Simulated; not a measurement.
# I(V) of Ag(100) / 3 layers LiF / Ag(100), part 2 of 2

How much leaks through the barrier in Ag(100) / 3 layers LiF / Ag(100)?

unnamed code; plane-wave DFT, PBE+D3(BJ), PAW files; relaxation of a short slab with its lowest layers held; PAW set soft_1 (the session's first sound run).

So far. Step 2 (Relaxing the junction's middle): The largest force component on a free atom ends at 0.028 eV/Å, under the tolerance of 0.03, after 5 steps.

### Step 3. Current against voltage

Bulk layers are now laid under and over the relaxed middle, so that the leads repeat exactly. The density is solved on a 7×7 mesh with one point along the slab's normal, since vacuum closes the cell; the transmission takes a finer 18×18 mesh, because tunnelling weighs small parts of the zone. The current is taken at 300 K, and the energy step of 0.036 eV resolves that Fermi function; the density is filled with the wider smearing of 0.1 eV, which the coarser mesh needs. The outer part of each lead acts as a reservoir.

This step: plane-wave DFT, PBE, PAW files; density and current solved under bias between two reservoirs (Landauer), middle relaxed in a short slab, bulk layers laid on; PAW set soft_1.

System of this step: Ag(100) / 3 layers LiF / Ag(100). The cell holds 31 atoms: 25 Ag, 3 F and 3 Li. Its edges and angles: a = 2.889 Å, b = 2.889 Å, c = 70.356 Å, α = 90.0°, β = 90.0°, γ = 90.0°. It derives from LiF and Ag. Regions: left lead, 13 atoms (13 Ag); barrier, 6 atoms (3 F and 3 Li); right lead, 12 atoms (12 Ag). Vacuum lies along c.

Input file input.yaml:

```yaml
crystal:
  lattice:
    - [2.8893797293, 0.0, 0.0]
    - [0.0, 2.8893797293, 0.0]
    - [0.0, 0.0, 70.3559692138]
  atoms:
    - { symbol: Ag, position: [0.0, 0.0, 0.0994940455] }
    - { symbol: Ag, position: [0.5, 0.5, 0.1285335147] }
    - { symbol: Ag, position: [0.0, 0.0, 0.1575729838] }
    - { symbol: Ag, position: [0.5, 0.5, 0.186612453] }
    - { symbol: Ag, position: [0.0, 0.0, 0.2156519222] }
    - { symbol: Ag, position: [0.5, 0.5, 0.2446913914] }
    - { symbol: Ag, position: [0.0, 0.0, 0.2737308606] }
    - { symbol: Ag, position: [0.5, 0.5, 0.3027703298] }
    - { symbol: Ag, position: [0.0, 0.0, 0.331809799] }
    - { symbol: Ag, position: [0.5, 0.5, 0.3608492681] }
    - { symbol: Ag, position: [0.0, 0.0, 0.3898887373] }
    - { symbol: Ag, position: [0.5, 0.5, 0.4190779821] }
    - { symbol: Ag, position: [0.0, 0.0, 0.4478345522] }
    - { symbol: F, position: [0.0, 0.0, 0.4863753846] }
    - { symbol: Li, position: [0.5, 0.5, 0.4865308331] }
    - { symbol: F, position: [0.5, 0.5, 0.514621057] }
    - { symbol: Li, position: [0.0, 0.0, 0.5146018291] }
    - { symbol: F, position: [0.0, 0.0, 0.5428465371] }
    - { symbol: Li, position: [0.5, 0.5, 0.5426698228] }
    - { symbol: Ag, position: [0.0, 0.0, 0.5813709202] }
    - { symbol: Ag, position: [0.5, 0.5, 0.6101112627] }
    - { symbol: Ag, position: [0.0, 0.0, 0.6391507319] }
    - { symbol: Ag, position: [0.5, 0.5, 0.668190201] }
    - { symbol: Ag, position: [0.0, 0.0, 0.6972296702] }
    - { symbol: Ag, position: [0.5, 0.5, 0.7262691394] }
    - { symbol: Ag, position: [0.0, 0.0, 0.7553086086] }
    - { symbol: Ag, position: [0.5, 0.5, 0.7843480778] }
    - { symbol: Ag, position: [0.0, 0.0, 0.813387547] }
    - { symbol: Ag, position: [0.5, 0.5, 0.8424270162] }
    - { symbol: Ag, position: [0.0, 0.0, 0.8714664853] }
    - { symbol: Ag, position: [0.5, 0.5, 0.9005059545] }
kpoints:
  mp_grid: { grid: [7, 7, 1] }
hamiltonian:
  xc: pbe
  pseudopotentials: { kind: paw, paw: { folder: soft_1 } }
scf:
  occupations: { method: fermi_dirac, width: 0.1 }
  max_iter: 80
output:
  current_voltage:
    leads: [[4, 6], [25, 27]]
    bias: [0.25, 0.5, 1.0]
    kmesh: [18, 18]
    de: 0.036
    electrode_ends: [12, 19]
  write_potential: true
  write_density: true
  volumetric_format: npy
  elf: true
```

On the command line:

```sh
$ dft run input.yaml --threads 4 --pin off --max-ram 15360MiB --backend cpu --events-out ev --progress --plain --runs-dir out
```

Numbers of over 12 decimals in the logs are rounded to 6 here.

The program printed:

```text
[...]
Crystal: 31 atoms, lattice volume = 587.368 Å³
Basis set: ecut = 420 eV, 11439 PW (Γ)
Bands: 303, of which v1, the nominal top of the filled ones, is band 253 counted from 1 (252 counted from 0)
Symmetry: 8 space group operations
[...]
k-points: 10 of 49
[...]
SCF iter   1: F=—  HF=-192821.196038 eV  |F-HF|=—  |Δ(HF+E_count)|=         —  Δρ=6.94e-2  dr2=6.84e1  ethr=3.10e-3  ⟨swp⟩=5.3  Hψ=9865  notcnv=0  defer=191
[...]
SCF iter  11: F=-192812.097385 eV  HF=-192812.097385 eV  |F-HF|=8.53e-9  |Δ(HF+E_count)|=   1.76e-7  Δρ=2.52e-6  dr2=4.64e-8  ethr=1.98e-11  ⟨swp⟩=13.4  Hψ=18332  notcnv=0
SCF 1 converged in 11 iterations: F = -192812.097385 eV  dr2 = 4.64e-8
[...]
bias +0 V, iteration  1: dr2 6.46e-2 eV, mean Fermi level 12.2166 eV
bias +0 V, iteration  2: dr2 6.45e-3 eV, mean Fermi level 12.2121 eV
bias +0 V, iteration  3: dr2 2.29e-4 eV, mean Fermi level 12.2142 eV
bias +0 V, iteration  4: dr2 2.73e-5 eV, mean Fermi level 12.2144 eV
bias +0 V, iteration  5: dr2 3.94e-6 eV, mean Fermi level 12.2147 eV
bias +0 V, iteration  6: dr2 4.61e-7 eV, mean Fermi level 12.2148 eV
bias +0 V, iteration  7: dr2 2.20e-8 eV, mean Fermi level 12.2149 eV
bias +0.25 V, iteration  1: dr2 1.04e1 eV, mean Fermi level 12.2139 eV
bias +0.25 V, iteration  2: dr2 1.64e0 eV, mean Fermi level 12.2122 eV
bias +0.25 V, iteration  3: dr2 2.75e-2 eV, mean Fermi level 12.2113 eV
bias +0.25 V, iteration  4: dr2 3.52e-4 eV, mean Fermi level 12.2112 eV
bias +0.25 V, iteration  5: dr2 2.52e-5 eV, mean Fermi level 12.2111 eV
bias +0.25 V, iteration  6: dr2 3.79e-6 eV, mean Fermi level 12.2111 eV
bias +0.25 V, iteration  7: dr2 2.91e-7 eV, mean Fermi level 12.2111 eV
bias +0.25 V, iteration  8: dr2 1.59e-8 eV, mean Fermi level 12.2111 eV
bias +0.5 V, iteration  1: dr2 2.59e-6 eV, mean Fermi level 12.2073 eV
bias +0.5 V, iteration  2: dr2 1.06e-7 eV, mean Fermi level 12.2073 eV
bias +0.5 V, iteration  3: dr2 2.78e-8 eV, mean Fermi level 12.2073 eV
bias +1 V, iteration  1: dr2 9.52e-6 eV, mean Fermi level 12.1997 eV
bias +1 V, iteration  2: dr2 9.14e-7 eV, mean Fermi level 12.1999 eV
bias +1 V, iteration  3: dr2 3.02e-7 eV, mean Fermi level 12.2000 eV
bias +1 V, iteration  4: dr2 4.20e-8 eV, mean Fermi level 12.2001 eV
transmission: 238 of 2310 steps passed
transmission: 462 of 2310 steps passed
[...]
transmission: 2310 of 2310 steps passed
[...]
SCF converged after 11 iterations
Free energy (F): -192812.097385 eV
[...]
Internal energy: -192811.923271 eV  (E = F + TS)
E sigma→0 (E₀):  -192812.010328 eV
Entropy (-TS):   -0.174115 eV (-5.617 meV/atom)
Fermi energy:    12.211118 eV
[...]
--- Band table (eV; the first three rows and the last of 10) ---
  k-point 0: bands = [... 249 lower, 9.3476, 9.3476, 9.3877, 9.3877, 9.4095, 9.4095, 9.6017, 9.8789, ... 46 higher]
  k-point 1: bands = [... 249 lower, 9.3288, 9.3508, 9.3552, 9.3781, 9.6469, 9.9186, 10.4070, 10.6882, ... 46 higher]
  k-point 2: bands = [... 249 lower, 9.3030, 9.4906, 9.8366, 10.2137, 10.6772, 11.0487, 11.6307, 11.9691, ... 46 higher]
  k-point 9: bands = [... 249 lower, 14.4499, 14.7670, 14.7689, 14.8579, 15.0454, 15.2913, 15.4450, 15.4499, ... 46 higher]
--- Current–voltage curve ---
  leads      : [4, 6] from 7.00 to 27.43 and [25, 27] from 42.92 to 63.36 Å, reservoirs outside 20.00 and 50.35
  electrodes : end at 31.51 and 40.90 Å
  density    : 337 bands, filled at a thermal energy of 1.000e-1 eV; current at 300 K
  bias (V)   current (A)   every other point   every other energy   edges, levels   drop (V)   electrons moved   misfit (meV)   iterations
        +0      0.0000e0            0.0000e0             0.0000e0        0.0000e0     +0.000            0.00e0           68.4   7
     +0.25     1.2902e-9           1.2639e-9            1.2903e-9      1.6500e-13     +0.249           1.65e-3           67.8   8
      +0.5     2.5656e-9           2.5372e-9            2.5654e-9      3.3357e-11     +0.497           3.30e-3           67.2   3
        +1     5.1871e-9           5.1612e-9            5.1869e-9      2.6469e-13     +0.995           6.60e-3           66.2   4
  At 0 V the conductance is 5.1720e-9 S, 6.1951e10 S/m².
```

The job ended after 13 min (4 threads of Arm Neoverse V2, shared host; peak memory 4.9 GiB; 47 min of CPU time).

This run has no spin polarisation although its electron count is odd.

This step gave:

| Quantity | Value |
| --- | --- |
| free energy | -192812.0974 eV |
| energy at zero smearing | -192812.0103 eV |
| Fermi energy | 12.21 eV |
| conductance at 0 V | 6.20e10 S/m² |
| conductance at 0 V per cell | 6.68e-5 G₀ |
| current at 0.25 V | 1.29e-9 A |
| voltage drop at 0.25 V | 0.2486 V |
| current at 0.5 V | 2.57e-9 A |
| voltage drop at 0.5 V | 0.4972 V |
| current at 1 V | 5.19e-9 A |
| voltage drop at 1 V | 0.9947 V |
| cell area | 8.349 Å² |
| I/V at the lowest positive bias, per cell | 6.66e-5 G₀ |

Cell area 8.349 Å². Current through one cell, I against bias:

| bias (V) | current through one cell, I (nA) |
| --- | --- |
| 0.000 | 0 |
| 0.250 | 1.29 |
| 0.500 | 2.57 |
| 1.000 | 5.19 |

Curves for up to five of the biases; the window between the two Fermi levels is ±V/2. The transmission per spin, zone mean by energy, zero at the mean Fermi level; read off at these points:

| energy (eV) | 0 V | 0.25 V | 0.5 V | 1 V |
| --- | --- | --- | --- | --- |
| -0.792 | - | - | - | 6.4e-5 |
| -0.684 | - | - | - | 6.3e-5 |
| -0.576 | - | - | - | 6.2e-5 |
| -0.468 | - | - | 6.3e-5 | 6.2e-5 |
| -0.324 | - | 6.3e-5 | 6.4e-5 | 6.3e-5 |
| -0.216 | 6.4e-5 | 6.4e-5 | 6.4e-5 | 6.4e-5 |
| -0.108 | 6.6e-5 | 6.5e-5 | 6.5e-5 | 6.3e-5 |
| 0.000 | 6.6e-5 | 6.7e-5 | 6.6e-5 | 6.6e-5 |
| 0.108 | 6.8e-5 | 6.8e-5 | 6.7e-5 | 6.7e-5 |
| 0.216 | 6.9e-5 | 6.9e-5 | 6.9e-5 | 6.9e-5 |
| 0.324 | - | 7.1e-5 | 7.1e-5 | 7.1e-5 |
| 0.468 | - | - | 7.4e-5 | 7.4e-5 |
| 0.576 | - | - | - | 7.7e-5 |
| 0.684 | - | - | - | 8.1e-5 |
| 0.792 | - | - | - | 8.6e-5 |

Table of open channels of the leads at 0 V, zone mean by energy, zero at the Fermi level:

| energy (eV) | channels left | channels right |
| --- | --- | --- |
| -0.288 | 0.892 | 0.892 |
| -0.252 | 0.904 | 0.904 |
| -0.216 | 0.904 | 0.904 |
| -0.180 | 0.904 | 0.904 |
| -0.144 | 0.904 | 0.904 |
| -0.108 | 0.904 | 0.904 |
| -0.072 | 0.892 | 0.904 |
| -0.036 | 0.904 | 0.904 |
| 0.000 | 0.904 | 0.929 |
| 0.036 | 0.929 | 0.929 |
| 0.072 | 0.929 | 0.929 |
| 0.108 | 0.954 | 0.954 |
| 0.144 | 0.954 | 0.954 |
| 0.180 | 0.954 | 0.954 |
| 0.216 | 0.954 | 0.954 |
| 0.252 | 0.941 | 0.929 |
| 0.288 | 0.929 | 0.929 |

Hartree potential energy less that at 0 V, planar mean against z:

| z (Å) | 0.25 V (eV) | 0.5 V (eV) | 1 V (eV) |
| --- | --- | --- | --- |
| 2.5 | 0.0544 | 0.109 | 0.217 |
| 5.0 | 0.108 | 0.217 | 0.434 |
| 7.5 | 0.121 | 0.241 | 0.483 |
| 10.0 | 0.121 | 0.242 | 0.484 |
| 12.5 | 0.121 | 0.242 | 0.484 |
| 15.0 | 0.121 | 0.242 | 0.485 |
| 17.5 | 0.121 | 0.241 | 0.483 |
| 20.0 | 0.121 | 0.241 | 0.483 |
| 22.5 | 0.121 | 0.243 | 0.486 |
| 25.0 | 0.121 | 0.242 | 0.484 |
| 27.5 | 0.121 | 0.242 | 0.485 |
| 30.0 | 0.120 | 0.239 | 0.479 |
| 32.5 | 0.115 | 0.230 | 0.462 |
| 35.0 | 0.0403 | 0.0805 | 0.162 |
| 37.5 | -0.0511 | -0.102 | -0.204 |
| 40.0 | -0.124 | -0.249 | -0.496 |
| 42.5 | -0.127 | -0.254 | -0.508 |
| 45.0 | -0.129 | -0.257 | -0.514 |
| 47.5 | -0.128 | -0.257 | -0.513 |
| 50.0 | -0.128 | -0.255 | -0.511 |
| 52.5 | -0.127 | -0.254 | -0.507 |
| 55.0 | -0.128 | -0.257 | -0.513 |
| 57.5 | -0.130 | -0.260 | -0.518 |
| 60.0 | -0.129 | -0.259 | -0.516 |
| 62.5 | -0.128 | -0.257 | -0.512 |
| 65.0 | -0.121 | -0.243 | -0.487 |
| 67.5 | -0.0684 | -0.137 | -0.279 |
| 70.0 | -0.0111 | -0.0220 | -0.0474 |

ELF in the ca plane at fractional y = 0.000, with atoms of Ag and F and Li within 0.2 Å of it. It is the smooth field of the valence electrons, not physical close to the nuclei.

Ten even steps from '0' (0.15 × 1e-1) to '9' (9.58 × 1e-1), each cell a mean:
```
11111357542111113566420377786138604777850135
11111244421111112344310167874000002678730124
11111122211111111222210024431000000244310112
11111111111111111111110000000000000000000111
11111111111111111111110011210000000022100111
11111233321111112333210146752000001467520123
11111355531111113455420278885014303788840134
11112468642111123587420377586149804865850146
```
Columns run along c (16.0 Å, from fractional 0.35 to 0.58 of the cell), rows up along a (2.9 Å). Atoms in or near the plane, at fractional coordinates: Ag at (0.39, 0.00), Ag at (0.45, 0.00), F at (0.49, 0.00), Li at (0.51, 0.00), F at (0.54, 0.00).

Valence density in the ca plane at fractional y = 0.000, with atoms of Ag and F and Li within 0.2 Å of it. It is the smooth field of the valence electrons, not physical close to the nuclei.

Ten steps, logarithmic in the rise over the least value, from '0' (0 e/Å³) to '9' (21 e/Å³), each cell a mean:
```
98620147752046512577520258985200001589862100
66310024431002101244310135653100001356631000
32100001110000000011100012321111111123211111
11000000000000000000000001111011110111110111
21100000000000000000000011211111111112111111
54210013320000000133100024542100001245421000
87520146641024301466410147874100001478752100
99620258862157612588620268985200002589963100
```
Columns run along c (16.0 Å, from fractional 0.45 to 0.68 of the cell), rows up along a (2.9 Å). Atoms in or near the plane, at fractional coordinates: F at (0.49, 0.00), Li at (0.51, 0.00), F at (0.54, 0.00), Ag at (0.58, 0.00), Ag at (0.64, 0.00).

Electrostatic potential energy in the ca plane at fractional y = 0.000, with atoms of Ag and F and Li within 0.2 Å of it. With pseudopotentials it is smooth inside the atoms' cores, unlike the true potential.

Ten even steps from '0' (-25 eV) to '9' (15 eV), each cell a mean:
```
53379950039831379400499733533899998425327999
22589996589976789855899853236999999632258999
67899999999999999999999987678999999876789999
99999999999999999999999999999999999999999999
88999999999999999999999998889999999988899999
34799998899988899988999974347999999853479999
32389972169853589611699842324899998523238999
84279930028720279300399734843799998338526999
```
Columns run along c (16.0 Å, from fractional 0.45 to 0.68 of the cell; values clipped at the 3rd and 97th percentile), rows up along a (2.9 Å). Atoms in or near the plane, at fractional coordinates: F at (0.49, 0.00), Li at (0.51, 0.00), F at (0.54, 0.00), Ag at (0.58, 0.00), Ag at (0.64, 0.00).

The biased cycles converged, and the potential of a lead differs from one period to the next by at most 68 meV, more than the few hundredths of an eV wanted.

By hand: at 1 V the transmission averages 6.7e-5 per spin between −V/2 and V/2, so I ≈ G0 T V = 7.748×10⁻⁵ S × 6.7e-5 × 1 V = 5.2e-9 A, against 5.2e-9 A from the program's sum.

### Step 4. Slope of the curve

This step: plane-wave DFT, PBE, PAW files; density and current solved under bias between two reservoirs (Landauer), differences of the sweep; PAW set soft_1.

Table of dI/dV by differences by bias:

| bias (V) | dI/dV by differences (G0 a cell) |
| --- | --- |
| 0.125 | 6.7e-5 |
| 0.375 | 6.6e-5 |
| 0.750 | 6.8e-5 |

### Step 5. Results

```json
{"conductance at 0 V": "6.2e10 S/m²", "current density at 0.25 V": "1.55e10 A/m²", "current density at 0.5 V": "3.07e10 A/m²", "current density at 1 V": "6.21e10 A/m²", "voltage drop at 1 V": "0.995 V"}
```

What this shows: The junction passes 6.2e10 A/m² at 1 V and has a conductance of 6.2e10 S/m² at 0 V. With 6.7e-5 G0 per surface cell the junction is in the tunnelling regime. 99.5 % of the bias falls between the cuts in the two leads at 1 V, the rest at the reservoirs. I/V changes by a factor of 1.0 from 0.25 to 1 V: the curve is close to ohmic. The leads' potential fails to repeat by up to 68 meV, more than the few hundredths of an eV wanted. On every other k-point the current differs by up to 2.0 % (at 0.25 V), a sign, though no proof, that the mesh serves. A semilocal functional makes the barrier's gap too small, which is expected to leave the current too high. The LiF is strained by 1.5 % in plane.

[Logs are printed without paths, hosts, clocks, repeated set-up lines and the standing remarks that a program may print on its own settings, such as how far it seeks lower states.]

[Hosts, paths, dates, database ids (printed as entryN), source tags and the programs' standing remarks are cut or masked in the printed files.]
